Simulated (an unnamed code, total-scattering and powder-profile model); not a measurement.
# Reading a pair distribution function

The sample is crystalline TiMn. G(r) = 4πr[ρ(r) − ρ₀] is calculated in real space: each pair gives a Gaussian of variance (Ui + Uj)(1 − δ₂/r² + Qbroad²r²) and weight bi bj/⟨b⟩², damped by exp(−(Qdamp r)²/2) and cut at Qmax. Settings: neutron weights, Uiso Mn 0.0066, Ti 0.0059 Å², Qmax 40 Å⁻¹, Qdamp 0.02 Å⁻¹, Qbroad 0.01 Å⁻¹, δ₂ 2.5 Å², r up to 20.0 Å.

```text
 1.00  -0.89   1.20  -1.06   1.40  -1.24   1.60  -1.42
 1.80  -1.60   2.00  -1.77   2.20  -1.95   2.40  -0.82
 2.60   9.42   2.80  -0.40   3.00   5.70   3.20  -2.15
 3.40  -3.01   3.60  -3.18   3.80  -2.47   4.00  -0.53
 4.20   1.23   4.40  -0.88   4.60   1.83   4.80   5.79
 5.00   0.35   5.20  -4.08   5.40   0.89   5.60   2.81
 5.80  -2.10   6.00  -4.89   6.20  -2.33   6.40  -0.34
 6.60   3.15   6.80   6.76   7.00  -1.00   7.20  -0.42
 7.40   0.32   7.60  -4.42   7.80  -0.10   8.00   1.28
 8.20  -1.60   8.40   0.92   8.60  -2.15   8.80   1.57
 9.00   2.05   9.20  -0.96   9.40   1.35   9.60   3.65
 9.80  -2.34  10.00  -3.18  10.20  -2.37  10.40   1.92
10.60  -2.25  10.80   5.10  11.00   1.16  11.20  -4.50
11.40   0.36  11.60  -0.94  11.80   2.80  12.00   2.22
12.20   1.88  12.40  -3.75  12.60  -3.11  12.80   0.01
13.00  -1.43  13.20   1.45  13.40   1.82  13.60   2.11
13.80   3.35  14.00  -4.78  14.20  -2.74  14.40   1.15
14.60   4.70  14.80  -2.35  15.00  -3.46  15.20   0.19
15.40   0.30  15.60  -1.46  15.80   1.01  16.00   6.31
16.20   3.00  16.40  -4.17  16.60  -3.17  16.80  -1.48
17.00  -0.83  17.20   0.10  17.40   2.03  17.60  -1.77
17.80  -3.08  18.00   3.40  18.20   8.95  18.40   0.98
18.60  -3.65  18.80  -3.92  19.00  -1.59  19.20  -2.95
19.40  -2.90  19.60   1.36  19.80   3.86  20.00   6.09
```
(pairs of r in Å and G in Å⁻²)

**Question.** Assign the peaks at low r and give the coordination.

| maximum (Å) | G (Å⁻²) | heaviest pairs near it |
| --- | --- | --- |
| 2.59 | 9.5 | Mn–Ti 2.556 to 2.615 Å, 7 per Mn on average |
| 2.99 | 5.8 | Mn–Mn 2.984 Å, 6 per Mn on average; Ti–Ti 2.991 Å, 6 per Ti on average |
| 4.25 | 1.6 | Mn–Mn 4.269 Å, 6 per Mn on average; Ti–Ti 4.231 Å, 6 per Ti on average |

Weights bi bj/⟨b⟩² an atom pair: Mn–Mn 1.08, Mn–Ti 1.00, Ti–Ti 0.92.

Some elements scatter nearly alike (Mn and Ti), so their split among the neighbours comes from the model, not from G(r).

Below the shortest distance G follows −4πρ₀r with ρ₀ = 0.0706 Å⁻³, a slope of -0.887 Å⁻³. The cut at Qmax adds ripples of period 2π/Qmax = 0.16 Å.

The structure:

Space group P2_13 (no. 198), a = 4.8396 Å.

| site | atom | x | y | z |
| --- | --- | --- | --- | --- |
| 4a | Mn | 0.8494 | 0.6506 | 0.3494 |
| 4a | Ti | 0.1543 | 0.3457 | 0.6543 |

The structure is made up (other elements in a known structure type) and was relaxed with DFT (PBE) in that symmetry; it need not be stable.

Run time: 39 s on 4 threads of Intel Xeon 6975P-C (Granite Rapids), shared host (unnamed code, cell relaxation, PBE, spin-polarised, TiMn, 8 atoms, k-mesh 6×6×6, cutoff 420 eV).

[Logs are printed without paths, hosts, clocks, repeated set-up lines and the standing remarks that a program may print on its own settings, such as how far it seeks lower states.]

[A formula made up here can match a known compound.]
